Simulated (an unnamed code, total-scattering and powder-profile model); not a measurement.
# One structure, several PDFs: LiBe2P2

Space group I4/mmm (no. 139), a = 3.5865 Å, c = 10.7450 Å.

```csv
site,atom,x,y,z
4e,P,1/2,1/2,0.1323
4d,Be,1/2,0,1/4
2a,Li,0,0,0
```

The structure is made up (other elements in a known structure type) and was relaxed with DFT (PBE) in that symmetry; it need not be stable.

G(r) = 4πr[ρ(r) − ρ₀] is calculated in real space: each pair gives a Gaussian of variance (Ui + Uj)(1 − δ₂/r² + Qbroad²r²) and weight bi bj/⟨b⟩², damped by exp(−(Qdamp r)²/2) and cut at Qmax. Base settings: neutron weights, Uiso P 0.0097, Be 0.0122, Li 0.0114 Å², Qmax 30 Å⁻¹, Qdamp 0.017 Å⁻¹, Qbroad 0.01 Å⁻¹, δ₂ 2 Å², r up to 12.0 Å.

Maxima of clear prominence from the shortest distance on (24 at most), r in Å (G in Å⁻²): 2.20 (7.1), 3.59 (3.2), 4.23 (4.3), 5.11 (-1.7), 5.72 (6.6), 6.59 (2.1), 7.74 (9.7), 8.52 (-1.2), 9.15 (1.5), 9.78 (3.2), 10.59 (1.8), 11.66 (4.8).

Change: Qmax to 12.

Maxima: 2.26 (5.4), 3.58 (2.5), 4.29 (4.3), 5.73 (6.7), 6.61 (1.7), 7.75 (9.5), 8.50 (-1.5), 9.16 (1.3), 9.79 (3.2), 10.56 (1.5), 11.57 (4.3). Against the base, the maximum nearest 2.20 Å goes from 7.1 to 5.4 Å⁻² (shells may merge or split there), the r.m.s. of G beyond 8.4 Å goes from 2.54 to 2.51, the largest change of G is -1.9 Å⁻², at 2.2 Å and the ripple well below the shortest distance goes from 0.00 to 0.30. Qmax sets the resolution: a lower cut widens all peaks alike and adds ripples of period 2π/Qmax.

Change: Qmax to 35.

Maxima: 2.20 (7.1), 3.59 (3.2), 4.23 (4.3), 5.11 (-1.7), 5.72 (6.6), 6.59 (2.1), 7.74 (9.7), 8.52 (-1.2), 9.15 (1.5), 9.78 (3.2), 10.59 (1.8), 11.66 (4.8). Against the base, the maximum nearest 2.20 Å goes from 7.1 to 7.1 Å⁻² (shells may merge or split there), the r.m.s. of G beyond 8.4 Å goes from 2.54 to 2.54 and the largest change of G is +0.0 Å⁻², at 2.0 Å. Qmax sets the resolution: a lower cut widens all peaks alike and adds ripples of period 2π/Qmax.

Change: Qdamp to 0.08.

Maxima: 2.20 (7.0), 3.59 (3.1), 4.23 (4.1), 5.11 (-1.5), 5.72 (5.9), 6.59 (1.8), 7.73 (8.1), 8.52 (-0.9), 9.15 (1.2), 9.78 (2.4), 10.59 (1.3), 11.66 (3.2). Against the base, the maximum nearest 2.20 Å goes from 7.1 to 7.0 Å⁻² (shells may merge or split there), the r.m.s. of G beyond 8.4 Å goes from 2.54 to 1.84 and the largest change of G is -1.6 Å⁻², at 11.7 Å. Qdamp scales G by exp(−(Qdamp r)²/2), so it lowers the near peaks least.

Change: δ₂ to 0.

Maxima: 2.21 (5.3), 3.59 (2.7), 4.24 (4.0), 5.11 (-1.8), 5.72 (6.4), 6.59 (2.0), 7.73 (9.6), 8.52 (-1.2), 9.15 (1.4), 9.78 (3.2), 10.59 (1.8), 11.66 (4.8). Against the base, the maximum nearest 2.20 Å goes from 7.1 to 5.3 Å⁻² (shells may merge or split there), the r.m.s. of G beyond 8.4 Å goes from 2.54 to 2.52 and the largest change of G is -1.9 Å⁻², at 2.2 Å. δ₂ narrows mostly the nearest peaks, as correlated motion does.

**Question.** One more setting was changed from the base, and the maxima became 2.19 (2.6), 2.88 (1.2), 3.58 (6.4), 4.53 (1.2), 5.07 (-0.8), 5.87 (6.6), 7.80 (10.3), 8.53 (1.7), 9.34 (2.2), 9.91 (0.0), 10.63 (5.9), 11.28 (3.0), 11.74 (3.4). Which, and how?

Against the base, the maximum nearest 2.20 Å goes from 7.1 to 2.6 Å⁻² (shells may merge or split there), the r.m.s. of G beyond 8.4 Å goes from 2.54 to 2.39 and the largest change of G is -5.5 Å⁻², at 7.5 Å. The change: the radiation to x-rays. Distances stay, weights change with bi bj. Li scatters neutrons with a negative length, so pairs with the other elements lower G in the neutron run, where the deepest near point is -5.5 Å⁻² at 4.82 Å.

Measured cost of a run of the study that this comes from (unnamed code, cell relaxation, PBE, LiBe2P2, 5 atoms, k-mesh 10×10×10, cutoff 420 eV): 4.8 s on 4 threads of AMD EPYC 9B45 (Zen 5), shared host.

[Logs are printed without paths, hosts, clocks, repeated set-up lines and the standing remarks that a program may print on its own settings, such as how far it seeks lower states.]

[A formula made up here can match a known compound.]
